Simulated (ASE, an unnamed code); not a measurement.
# Building random wurtzite alloy of AlN and GaN (72 atoms)

The cell is an input for a DFT calculation. Recipe: wurtzite AlN, 3 x 3 x 2 conventional cells, 32 of 36 Al sites given to Ga at random (x = 0.889), lattice by Vegard's rule (a = 3.18 Å, c = 5.162 Å); not relaxed, displaced by a Gaussian of 0.02 Å.

A script for it:

build.py (ASE 3.29.0):

```python
import numpy as np
from ase.build import bulk

u = bulk('AlN', 'wurtzite', a=3.1804, c=5.1624, u=0.3776)
atoms = u.repeat([3, 3, 2])
rng = np.random.default_rng(40281)
sites = rng.permutation([a.index for a in atoms if a.symbol == 'Al'])
new = ['Ga'] * 32
for k, e in zip(sites, new): atoms[k].symbol = e
atoms.rattle(0.02, seed=40281)
atoms.wrap()
atoms.write('structure.xyz')
print(atoms.get_chemical_formula(), len(atoms), 'atoms; cell', atoms.cell.cellpar().round(3))
```

```console
$ python build.py
Al4Ga32N36 72 atoms; cell [  9.541   9.541  10.325  90.     90.    120.   ]
```

The cell holds 72 atoms: 32 Ga, 36 N and 4 Al. Cell: a = 9.541 Å, b = 9.541 Å, c = 10.325 Å, α = 90.0°, β = 90.0°, γ = 120.0°. It derives from AlN (wurtzite) and GaN, repeated 3×3×2.

```xyz
72
Lattice="9.5412 0.0000 0.0000 -4.7706 8.2629 0.0000 0.0000 0.0000 10.3248" Properties=species:S:1:pos:R:3 pbc="T T T"
Ga    0.0066    0.0173    0.0107
N    -0.0149    1.8597    0.6357
Ga   -0.0002    1.8357    2.5621
N     9.5031    0.0129    3.2013
Ga    0.0061    0.0131    5.1535
N    -0.0258    1.8544    5.7983
Al   -0.0129    1.8505    7.7155
N     0.0060    0.0386    8.3658
Ga    7.9304    2.7792    0.0045
N    -1.6346    4.5637    0.6337
Ga   -1.6084    4.5829    2.5659
N     7.9339    2.7644    3.2205
Ga   -1.5945    2.7906    5.1264
N    -1.5944    4.5841    5.8056
Al   -1.6147    4.5624    7.7429
N     7.9389    2.7677    8.3681
Ga    6.3335    5.4948   10.2979
N    -3.1768    7.3342    0.6144
Ga   -3.1995    7.3484    2.6198
N     6.3403    5.4916    3.2063
Ga    6.3170    5.4861    5.1886
N    -3.1761    7.3431    5.8164
Ga   -3.1540    7.3548    7.7342
N    -3.1814    5.5386    8.3463
Al    3.2121    0.0086    0.0056
N     3.2035    1.8403    0.6258
Ga    3.1787    1.8758    2.5626
N    -1.6098    8.2533    3.2315
Ga   -1.5780    8.2471    5.1833
N     3.1978    1.8127    5.7750
Ga    3.1895    1.8345    7.7338
N     3.1655    0.0002    8.3962
Ga    1.6259    2.7482   10.3187
N     1.5894    4.6127    0.6457
Ga    1.6009    4.5640    2.5719
N     1.5839    2.7830    3.2429
Ga    1.6091    2.7729    5.1844
N     1.6095    4.6448    5.7907
Ga    1.6300    4.6234    7.7627
N     1.6008    2.7738    8.3445
Ga   -0.0346    5.5065   10.3131
N    -0.0010    7.3442    0.6817
Ga   -0.0135    7.3224    2.5819
N    -0.0141    5.5074    3.2077
Al   -0.0045    5.4996    5.1651
N    -0.0305    7.3395    5.8098
Ga    0.0065    7.3673    7.7315
N     0.0200    5.5334    8.3675
Ga    6.3799    0.0281    0.0183
N     6.3744    1.8603    0.5996
Ga    6.3748    1.8379    2.5643
N     1.6146    8.2477    3.2319
Ga    6.3542    0.0311    5.1891
N     6.3201    1.8658    5.8205
Ga    6.4126    1.8226    7.7793
N     6.3617    0.0288    8.3773
Ga    4.7632    2.7519   10.3070
N     4.7608    4.5918    0.6554
Ga    4.7529    4.5735    2.5724
N     4.7838    2.7483    3.2000
Ga    4.7585    2.7486    5.1301
N     4.7745    4.6121    5.8026
Ga    4.7528    4.5849    7.7320
N     4.7610    2.7397    8.3902
Ga    3.1705    5.5072    0.0161
N     3.1833    7.4042    0.6294
Ga    3.1782    7.3249    2.5753
N     3.1992    5.5002    3.2108
Ga    3.2085    5.4615    5.1915
N     3.2059    7.3382    5.7561
Ga    3.1712    7.3511    7.7308
N     3.1618    5.5006    8.3759
```

Bonds by pair of elements; cutoffs follow the first minimum of g(r), held within bounds set by covalent radii, and pairs that aren't listed don't count as bonded:

| pair A-B | cutoff (Å) | bonds | mean length (Å) | spread (Å) | shortest (Å) | B about A | A about B |
| --- | --- | --- | --- | --- | --- | --- | --- |
| N-Ga | 2.38 | 128 | 1.94 | 0.026 | 1.87 | 3.56 | 4 |
| N-Al | 2.38 | 16 | 1.94 | 0.022 | 1.90 | 0.444 | 4 |

How many atoms have how many bonded neighbours:

| element | mean | 4 |
| --- | --- | --- |
| Al | 4 | 4 |
| Ga | 4 | 32 |
| N | 4 | 36 |

What the underlying runs cost (AlGa8N9, 72 atoms), on shared hosts:

| program | run | level | k-mesh | cutoff | hardware | wall time |
| --- | --- | --- | --- | --- | --- | --- |
| ASE | building the cell | – | – | – | 1 thread of Intel Xeon at 2.80GHz (Skylake/Cascade Lake) | 1.9 s |
| unnamed code | SCF and DOS | PBEsol | 1×1×1 | 420 eV | 8 threads of Arm Neoverse V2 | 7.1 s |

[Logs are printed without paths, hosts, clocks, repeated set-up lines and the standing remarks that a program may print on its own settings, such as how far it seeks lower states.]

[Hosts, paths, dates, database ids (printed as entryN), source tags and the programs' standing remarks are cut or masked in the printed files.]
